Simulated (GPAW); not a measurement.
**1T-HgI2 monolayer: work function by functional and basis**

Wanted: work functions and dipole of 1T-HgI2 monolayer, with the cost of each level. Where a layer proves gapped, the work function hangs on where the smearing puts the Fermi level, and the band edges take its place.

Calculated with GPAW 26.7.0; GPAW, PAW setups; layer in a repeated cell with vacuum, relaxation of atoms and in-plane cell, in the first sound run; inputs show where later runs differ.

**1. Set-up**

The cell holds 3 atoms: 2 I and 1 Hg. Cell: a = 3.708 Å, b = 3.708 Å, c = 21.171 Å, α = 90.0°, β = 90.0°, γ = 120.0°. Vacuum lies along c.

**2. Relaxing the atoms**

Forces are removed first; all later runs use this geometry.

run.py reads:

```python
import json
import numpy as np
from ase import Atoms
from ase.filters import FrechetCellFilter
from ase.optimize import BFGS
from gpaw import GPAW, PW

slab = Atoms(
    ['I', 'Hg', 'I'],
    positions=[
        [1.85398, 1.07040, 9.00000],
        [0.00000, 0.00000, 10.58553],
        [-0.00000, 2.14079, 12.17105]],
    cell=[[3.70796, 0.0, 0.0], [-1.85398, 3.21119, 0.0], [0.0, 0.0, 21.1711]],
    pbc=[True, True, True])

slab.calc = GPAW(mode=PW(600), xc='PBE', kpts={'size': (9, 9, 1), 'gamma': True},
                 occupations={'name': 'fermi-dirac', 'width': 0.05}, nbands='160%',
                 convergence={'density': 1e-05}, maxiter=200,
                 symmetry={'tolerance': 1e-3}, txt='slab.txt')
result = {}
# The in-plane cell is free; stress needs a cell that repeats along all three vectors
path = []
opt = BFGS(FrechetCellFilter(slab, mask=[1, 1, 0, 0, 0, 1]), maxstep=0.2)
opt.attach(lambda: path.append((slab.get_potential_energy(), slab.positions.tolist(), slab.get_forces().tolist())))
result['relaxed'] = bool(opt.run(fmax=0.02, steps=45))
result['path'] = path
result['cell'] = slab.cell.tolist()
print('in-plane lattice', slab.cell.cellpar().round(4)[[0, 1, 5]])
energy = slab.get_potential_energy()
fermi = slab.calc.get_fermi_level()
v = slab.calc.get_electrostatic_potential().mean((0, 1)) - fermi
n = slab.calc.get_pseudo_density().mean((0, 1))
L = slab.cell[2, 2]
z = np.arange(len(v)) * L / len(v)
low, high = slab.positions[:, 2].min(), slab.positions[:, 2].max()
below, above = np.interp([low - 6.8, high + 6.8], z, v)
slopes = [np.interp(x, z, np.gradient(v, z)) for x in (low - 6.8, high + 6.8)]
eps = np.array([[slab.calc.get_eigenvalues(k, s) for k in range(len(slab.calc.get_ibz_k_points()))]
                for s in range(slab.calc.get_number_of_spins())]) - fermi
top, bottom = eps[eps < 0].max(), eps[eps > 0].min()
dipole = slab.get_dipole_moment()[2]
print(f'energy {energy:.4f} eV, Fermi level {fermi:.4f} eV, dipole {dipole:.5f} e A')
print(f'potential 6.8 A off the faces, from the Fermi level: lower {below:.4f} eV, upper {above:.4f} eV')
print(f'slope of the potential there: lower {slopes[0]:.5f}, upper {slopes[1]:.5f} eV/A')
print(f'nearest levels on the mesh: {top:.4f} and {bottom:.4f} eV')
print('magnetic moment', round(slab.get_magnetic_moment(), 3))
result.update(energy=energy, fermi=fermi, dipole=dipole, below=below, above=above, slopes=slopes, edges=[top, bottom],
              z=z.tolist(), v=v.tolist(), n=n.tolist(), positions=slab.positions.tolist(),
              forces=slab.get_forces(apply_constraint=False).tolist(), moments=slab.get_magnetic_moments().tolist())
json.dump(result, open('result.json', 'w'))
```

On the command line:

```sh
$ OMP_NUM_THREADS=1 OPENBLAS_NUM_THREADS=1 python run.py
```

The log of the run:

```text
Step          Energy          fmax
BFGS:    0       -1.664782        6.000328
BFGS:    1       -3.049431        4.035442
BFGS:    2       -4.360589        1.525051
BFGS:    3       -4.595676        0.671825
BFGS:    4       -4.642036        0.280200
BFGS:    5       -4.648404        0.265202
BFGS:    6       -4.653676        0.295229
BFGS:    7       -4.665241        0.304007
BFGS:    8       -4.680239        0.244780
BFGS:    9       -4.692321        0.115723
BFGS:   10       -4.695729        0.040492
BFGS:   11       -4.696014        0.005642
in-plane lattice [  4.3884   4.3884 120.    ]
energy -4.6960 eV, Fermi level -2.6279 eV, dipole -0.00045 e A
potential 6.8 A off the faces, from the Fermi level: lower 5.4552 eV, upper 5.4565 eV
slope of the potential there: lower -0.00035, upper -0.00029 eV/A
nearest levels on the mesh: -0.7877 and 0.7751 eV
magnetic moment 0.0
```

The job ended after 6.3 min (1 thread of AMD EPYC 9R14 (Zen 4), shared host; peak memory 0.59 GiB).

This step gave:

- dipole along the normal: -4.52e-4 e·Å
- levels nearest the Fermi level on the mesh: -0.7877, 0.7751 eV from the Fermi level

Electrostatic potential energy of an electron (without an applied field's), less the Fermi level, planar mean against z:

```
z (Å)  electrostatic potential energy of an electron (without an applied field's), less the Fermi level, planar mean (eV)
  0.0                                                                                                                5.46
  0.5                                                                                                                5.46
  1.0                                                                                                                5.46
  1.5                                                                                                                5.46
  2.0                                                                                                                5.46
  2.5                                                                                                                5.46
  3.0                                                                                                                5.45
  3.5                                                                                                                5.45
  4.0                                                                                                                5.45
  4.5                                                                                                                5.45
  5.0                                                                                                                5.45
  5.5                                                                                                                5.45
  6.0                                                                                                                5.44
  6.5                                                                                                                5.40
  7.0                                                                                                                5.24
  7.5                                                                                                                4.53
  8.0                                                                                                                1.58
  8.5                                                                                                               -7.25
  9.0                                                                                                               -11.2
  9.5                                                                                                               -2.76
 10.0                                                                                                               -2.66
 10.5                                                                                                               -8.49
 11.0                                                                                                               -4.76
 11.5                                                                                                               -1.47
 12.0                                                                                                               -8.33
 12.5                                                                                                               -10.6
 13.0                                                                                                              -0.658
 13.5                                                                                                                3.94
 14.0                                                                                                                5.10
 14.5                                                                                                                5.38
 15.0                                                                                                                5.44
 15.5                                                                                                                5.45
 16.0                                                                                                                5.46
 16.5                                                                                                                5.46
 17.0                                                                                                                5.46
 17.5                                                                                                                5.46
 18.0                                                                                                                5.46
 18.5                                                                                                                5.46
 19.0                                                                                                                5.46
 19.5                                                                                                                5.46
 20.0                                                                                                                5.46
 20.5                                                                                                                5.46
 21.0                                                                                                                5.46
```

The pseudo valence density, planar mean by z:

```
z (Å)  pseudo valence density, planar mean (e/Å³)
  5.0                                      2.9e-5
  5.5                                      1.3e-4
  6.0                                      5.4e-4
  6.5                                     0.00237
  7.0                                      0.0104
  7.5                                      0.0440
  8.0                                       0.150
  8.5                                       0.208
  9.0                                       0.152
  9.5                                       0.273
 10.0                                       0.384
 10.5                                        1.08
 11.0                                       0.589
 11.5                                       0.270
 12.0                                       0.229
 12.5                                       0.151
 13.0                                       0.198
 13.5                                      0.0696
 14.0                                      0.0172
 14.5                                     0.00392
 15.0                                      8.9e-4
 15.5                                      2.1e-4
 16.0                                      4.9e-5
```

The relaxation lowered the energy of the cell by 3.03 eV (energies extrapolated to zero smearing; the optimiser's log prints free energies). The largest force left on a free atom is 0.0016 eV/Å.

**3. The slab's potential**

With the geometry fixed, the planar mean of the potential gives the vacuum level on each side.

This step: GPAW, PAW setups; slab in vacuum (GPAW 26.7.0).

The cell differs from the one that the last finished run ended in (c 21.171 → 21.480 Å).

Changes to run.py since step 2:

```diff
@@ -3,4 +3,2 @@
 from ase import Atoms
-from ase.filters import FrechetCellFilter
-from ase.optimize import BFGS
 from gpaw import GPAW, PW
@@ -10,21 +8,14 @@
     positions=[
-        [1.85398, 1.07040, 9.00000],
-        [0.00000, 0.00000, 10.58553],
-        [-0.00000, 2.14079, 12.17105]],
-    cell=[[3.70796, 0.0, 0.0], [-1.85398, 3.21119, 0.0], [0.0, 0.0, 21.1711]],
-    pbc=[True, True, True])
+        [2.19421, 1.26683, 9.00000],
+        [0.00000, 0.00000, 10.73992],
+        [0.00000, 2.53365, 12.47983]],
+    cell=[[4.38842, -0.0, 0.0], [-2.19421, 3.80049, 0.0], [0.0, 0.0, 21.4798]],
+    pbc=[True, True, False])
 
-slab.calc = GPAW(mode=PW(600), xc='PBE', kpts={'size': (9, 9, 1), 'gamma': True},
+slab.calc = GPAW(mode=PW(400), xc='PBE', kpts={'size': (9, 9, 1), 'gamma': True},
                  occupations={'name': 'fermi-dirac', 'width': 0.05}, nbands='160%',
                  convergence={'density': 1e-05}, maxiter=200,
+                 poissonsolver={'dipolelayer': 'xy'},
                  symmetry={'tolerance': 1e-3}, txt='slab.txt')
 result = {}
-# The in-plane cell is free; stress needs a cell that repeats along all three vectors
-path = []
-opt = BFGS(FrechetCellFilter(slab, mask=[1, 1, 0, 0, 0, 1]), maxstep=0.2)
-opt.attach(lambda: path.append((slab.get_potential_energy(), slab.positions.tolist(), slab.get_forces().tolist())))
-result['relaxed'] = bool(opt.run(fmax=0.02, steps=45))
-result['path'] = path
-result['cell'] = slab.cell.tolist()
-print('in-plane lattice', slab.cell.cellpar().round(4)[[0, 1, 5]])
 energy = slab.get_potential_energy()
```

The log of the run:

```text
energy -4.6397 eV, Fermi level -2.6701 eV, dipole 0.00057 e A
potential 6.8 A off the faces, from the Fermi level: lower 5.4598 eV, upper 5.4551 eV
slope of the potential there: lower -0.00005, upper 0.00005 eV/A
nearest levels on the mesh: -0.7864 and 0.7739 eV
magnetic moment 0.0
```

Wall time 28 s (1 thread); peak memory 0.25 GiB.

Numbers from this step:

* dipole along the normal: 5.74e-4 e·Å
* levels nearest the Fermi level on the mesh: -0.7864, 0.7739 eV from the Fermi level
* upper work function: 5.455 eV
* lower work function: 5.460 eV
* upper ionisation energy: 6.242 eV

Electrostatic potential energy of an electron (without an applied field's), less the Fermi level, planar mean against z:

```
z (Å)  electrostatic potential energy of an electron (without an applied field's), less the Fermi level, planar mean (eV)
  0.0                                                                                                                5.46
  0.5                                                                                                                5.46
  1.0                                                                                                                5.46
  1.5                                                                                                                5.46
  2.0                                                                                                                5.46
  2.5                                                                                                                5.46
  3.0                                                                                                                5.46
  3.5                                                                                                                5.46
  4.0                                                                                                                5.46
  4.5                                                                                                                5.46
  5.0                                                                                                                5.46
  5.5                                                                                                                5.46
  6.0                                                                                                                5.45
  6.5                                                                                                                5.43
  7.0                                                                                                                5.32
  7.5                                                                                                                4.87
  8.0                                                                                                                2.93
  8.5                                                                                                               -3.86
  9.0                                                                                                               -12.1
  9.5                                                                                                               -5.03
 10.0                                                                                                               -1.52
 10.5                                                                                                               -7.09
 11.0                                                                                                               -6.84
 11.5                                                                                                               -1.44
 12.0                                                                                                               -5.38
 12.5                                                                                                               -12.0
 13.0                                                                                                               -3.44
 13.5                                                                                                                3.07
 14.0                                                                                                                4.90
 14.5                                                                                                                5.33
 15.0                                                                                                                5.43
 15.5                                                                                                                5.45
 16.0                                                                                                                5.45
 16.5                                                                                                                5.45
 17.0                                                                                                                5.45
 17.5                                                                                                                5.46
 18.0                                                                                                                5.46
 18.5                                                                                                                5.46
 19.0                                                                                                                5.46
 19.5                                                                                                                5.46
 20.0                                                                                                                5.46
 20.5                                                                                                                5.46
 21.0                                                                                                                5.46
```

The pseudo valence density, planar mean oscillates, so the rows of the table below give means over windows of 1 Å about each position, cut where the curve ends. Its maxima inside the range that stand out by 2 % of the span (Å: e/Å³): 8.6: 0.225, 10.7: 1.16, 12.9: 0.225. Its minima: 9.0: 0.115, 12.5: 0.115.

Pseudo valence density, planar mean against z; means over each step:

```
z (Å)  pseudo valence density, planar mean (e/Å³)
    5                                      2.7e-5
    6                                      5.1e-4
    7                                     0.00939
    8                                       0.118
    9                                       0.185
   10                                       0.404
   11                                       0.758
   12                                       0.234
   13                                       0.173
   14                                      0.0366
   15                                     0.00212
   16                                      1.1e-4
```

The layer is gapped, so the Fermi level lies somewhere inside the gap, set by smearing and numerics, and these work functions are no property of the material; the band edges below the vacuum level are. The potential is flat to 5.4e-5 eV/Å where it is read, so the vacuum is wide enough.

(Continued in part 2 of 3.)

[Logs are printed without paths, hosts, clocks, repeated set-up lines and the standing remarks that a program may print on its own settings, such as how far it seeks lower states.]

[Hosts, paths, dates, database ids (printed as entryN), source tags and the programs' standing remarks are cut or masked in the printed files.]
